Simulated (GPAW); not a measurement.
**WSeS (2H monolayer (Janus)): changed settings of a GW run in GPAW**

A base run on WSeS (2H monolayer (Janus)), then changed inputs.

Main program and level: GPAW 26.7.0; PBE and many-body steps on it, plane waves.

### Step 1. Set-up

The cell holds 3 atoms: 1 W, 1 S and 1 Se. Cell: a = 3.251 Å, b = 3.251 Å, c = 14.600 Å, α = 90.0°, β = 90.0°, γ = 120.0°. Vacuum lies along c.

As a file:

```cif
data_structure
_symmetry_space_group_name_H-M 'P 1'
_symmetry_Int_Tables_number 1
_cell_length_a 3.2510
_cell_length_b 3.2510
_cell_length_c 14.6000
_cell_angle_alpha 90.000
_cell_angle_beta 90.000
_cell_angle_gamma 120.000
_cell_volume 133.63
loop_
_atom_site_label
_atom_site_type_symbol
_atom_site_fract_x
_atom_site_fract_y
_atom_site_fract_z
_atom_site_occupancy
W1 W 0.33333 0.66667 0.50401 1
S2 S 0.66667 0.33333 0.60937 1
Se3 Se 0.66667 0.33333 0.38662 1
```

The structure was relaxed with PBE. The runs that relaxed it are not among those shown. Spin-orbit coupling is left out unless a step names it.

### Step 2. Base

This step: GPAW 26.7.0; G0W0 on PBE, plane waves, PAW.

G0W0 replaces the xc potential by the self-energy, built once from these orbitals. Only a window of levels is corrected, while the sums run over the empty bands that the input names.

The input, run.py:

```python
import json
import numpy as np
from gpaw.mpi import world
from gpaw.response.g0w0 import G0W0

gw = G0W0('full.gpw',
    filename='gw',
    kpts=[0, 6],
    bands=(11, 15),
    ecut=18,
    nbands=23,
    truncation='2D',
    integrate_gamma='sphere',
    q0_correction=True,
    frequencies={'type': 'nonlinear', 'domega0': 0.15, 'omega2': 15.0},
    eta=0.1,
    nblocksmax=True)
gw.calculate()
res = {mode: {k: v for k, v in r.items() if k != 'sigma_eskwn'}
       for mode, r in gw.all_results.items()}

if world.rank == 0:
    with open('result.json', 'w') as f:
        json.dump(res, f, default=lambda x: x.tolist())
```

The run is started by

```
$ mpirun -n 4 gpaw python run.py
```

Numbers of over 12 decimals in the logs are rounded to 6 here.

The program printed:

```text
Using integrator: PointIntegrator
NonLinearFrequencyDescriptor(from 0.000 to 86.196 eV, 171 points)
Nonperiodic BCs:  [False False  True]
Using integrator: PointIntegrator
NonLinearFrequencyDescriptor(from 0.000 to 86.196 eV, 171 points)
Nonperiodic BCs:  [False False  True]
Applying analytical 2D correction to W:
    Evaluating Gamma point contribution to W on a 19x19x1 grid
  ___  _ _ _
 |   || | | |
 | | || | | |
 |__ ||_____|
 |___|

BZ k-points: Symmetries present (total): 6

  [... matrices ...]
81 k-points: 9 x 9 x 1 Monkhorst-Pack grid
12 k-points in the irreducible part of the Brillouin zone
       k-points in crystal coordinates                weights
   0:     0.00000000    0.00000000    0.00000000          1/81
   1:     0.11111111    0.00000000    0.00000000          6/81
   2:     0.22222222   -0.11111111    0.00000000          6/81
   3:     0.22222222    0.00000000    0.00000000          6/81
   4:     0.33333333   -0.11111111    0.00000000         12/81
   5:     0.33333333    0.00000000    0.00000000          6/81
   6:     0.33333333    0.33333333    0.00000000          2/81
   7:     0.44444444   -0.22222222    0.00000000          6/81
   8:     0.44444444   -0.11111111    0.00000000         12/81
   9:     0.44444444    0.00000000    0.00000000          6/81
          ...
  11:     0.44444444    0.44444444    0.00000000          6/81

Distributing spins, k-points and bands (1 x 2 x 4) over 1 process
Number of blocks: 4

Quasi particle states:
k-points (IBZ indices): [0, 6]
Band range: (11, 15)
  [... matrices ...]
Computational parameters:
Plane wave cut-off: 18 eV
Number of bands: 23
Coulomb cutoff: 2D
Broadening: 0.1 eV

fxc modes: GW
Kernel: RPA
Using full-frequency real axis integration
Summing all q:

Calculating screened Coulomb potential
2D Coulomb truncation
NonLinearFrequencyDescriptor(from 0.000 to 86.196 eV, 171 points)
Removing empty qpoint cache files...

Calculating chi0 body with:
    Ground state adapter containing:
    Number of spins: 1
    Number of kpoints: 81
    Number of irreducible kpoints: 12
    Number of completely occupied states: 13
    Number of partially occupied states: 13
    Occupied states memory: 3.65625 M / cpu

    Linear response parametrization:
    q_c: [0.0, 0.0, 0.0]
    Number of frequency points: 171
    Planewave cutoff: 18.0
    Number of bands: 23
    Number of planewaves: 11
    Broadening (eta): 0.1
    comm.size: 4
    kncomm.size: 1
    blockcomm.size: 4

    Memory estimate of potentially large arrays:
        chi0_wGG: 0.078930 M / cpu
Integrating chi0 body.

Symmetries of q_c:
    Direct symmetries (Uq -> q): 6
    Indirect symmetries (TUq -> q): 6
In total 12 allowed symmetries.

  [... matrices ...]
12 groups of equivalent kpoints. 85.185185% reduction.

Integral kind: spectral function
Integrating chi0 head and wings.

Symmetries of q_c:
    Direct symmetries (Uq -> q): 6
    Indirect symmetries (TUq -> q): 6
In total 12 allowed symmetries.

  [... matrices ...]
12 groups of equivalent kpoints. 85.185185% reduction.

Integral kind: spectral function wings

Calculating chi0 body with:
    Ground state adapter containing:
    Number of spins: 1
    Number of kpoints: 81
    Number of irreducible kpoints: 12
    Number of completely occupied states: 13
    Number of partially occupied states: 13
    Occupied states memory: 3.65625 M / cpu

[... the further q-points ...]

Results:
f:      Occupation numbers
eps:     KS-eigenvalues [eV]
vxc:     KS vxc [eV]
exx:     Exact exchange [eV]
sigma:   Self-energies [eV]
dsigma:  Self-energy derivatives
Z:       Renormalization factors
qp:      QP-energies [eV]

k-point 0 (0): (0.000, 0.000, 0.000)                GW
band       f     eps     vxc     exx   sigma  dsigma       Z      qp
                                                                   GW
  11   1.000  -0.836 -18.322 -19.931   2.391  -0.323   0.756  -0.246
  12   1.000   0.352 -17.034 -18.107   1.863  -0.325   0.755   0.949
  13   0.000   3.323 -18.330 -13.789  -1.966  -0.322   0.756   5.271
  14   0.000   3.323 -18.330 -13.789  -1.966  -0.322   0.756   5.271

k-point 1 (6): (0.333, 0.333, 0.000)                GW
band       f     eps     vxc     exx   sigma  dsigma       Z      qp
                                                                   GW
  11   1.000  -1.880 -16.558 -19.554   3.260  -0.387   0.721  -1.689
  12   1.000   0.422 -17.946 -18.502   1.595  -0.314   0.761   1.213
  13   0.000   2.122 -19.725 -15.743  -1.552  -0.324   0.755   3.958
  14   0.000   3.523 -17.225 -12.519  -2.330  -0.321   0.757   5.322
```

Run time: 25 s. Hardware: 4 MPI ranks of Arm Neoverse V1, shared host; peak memory 1.8 GiB.

This step gave:

| Property | Result |
| --- | --- |
| G0W0 gap on the points computed | 2.745 eV |
| least direct G0W0 gap on the computed points | 2.745 eV |
| Z at the valence top | 0.7610 |
| Z at the conduction bottom | 0.7552 |
| starting gap on the mesh | 1.700 eV |
| k of the valence top | 0.3333, 0.3333, 0 |
| k of the conduction bottom | 0.3333, 0.3333, 0 |

The gap on the mesh goes from 1.70 eV to 2.74 eV, a correction of +1.04 eV.

### Step 3. More bands than the file holds

run.py: that of step 2 with these lines changed.

```diff
@@ -9,4 +9,4 @@
     bands=(11, 15),
-    ecut=18,
-    nbands=23,
+    ecut=24,
+    nbands=453,
     truncation='2D',
```

The run is started by

```
$ mpirun -n 4 gpaw python run.py
```

The program printed:

```text

--- the script ended with ---
AssertionError: (453, 176)
```

Elapsed: 13 s, on 4 MPI ranks; peak memory 0.69 GiB.

The run stopped with an error after 13 s.

The fault put into this input: more bands than the file holds.

### Step 4. The runs together

Times are wall times on 4 MPI ranks of Arm Neoverse V1, shared host, good to a factor of about two.

```
 run   mesh  bands  screening cutoff (eV)  DFT gap (eV)  gap on the mesh (eV)  direct (eV)  time
base  9×9×1     23                     18         1.700                 2.745        2.745  25 s
```

### Step 5. Outcome

| Property | Result |
| --- | --- |
| base | 2.745 eV |
| known limits | not at the basis limit; no spin-orbit coupling |

Bands and cutoff are finite, so the gap is not at the basis limit. The miss can reach some tenths of an eV and take either sign; the mesh is an error of its own. These stock PAW sets were not made for GW; the filled d or f shell of Se and W lies in the frozen core, which bears on start and correction. In the G0W0 run levels were corrected at 2 k points alone, so a gap called «on the mesh» is the least over those, and an edge elsewhere would be missed. Mesh or cutoff lie under what a gap needs, so these runs test behaviour and cost; their gaps are not to be quoted. The many-body steps are scalar-relativistic: spin-orbit coupling is not in them.

[Paths, hosts, dates, memory and timing lines, banners, echoed tables and standing remarks are left out of the program output.]

[Logs are printed without paths, hosts, clocks, repeated set-up lines and the standing remarks that a program may print on its own settings, such as how far it seeks lower states.]

[Runs of the session that timed out or met a known fault of the program may be left out.]

[Hosts, paths, dates, database ids (printed as entryN), source tags and the programs' standing remarks are cut or masked in the printed files.]
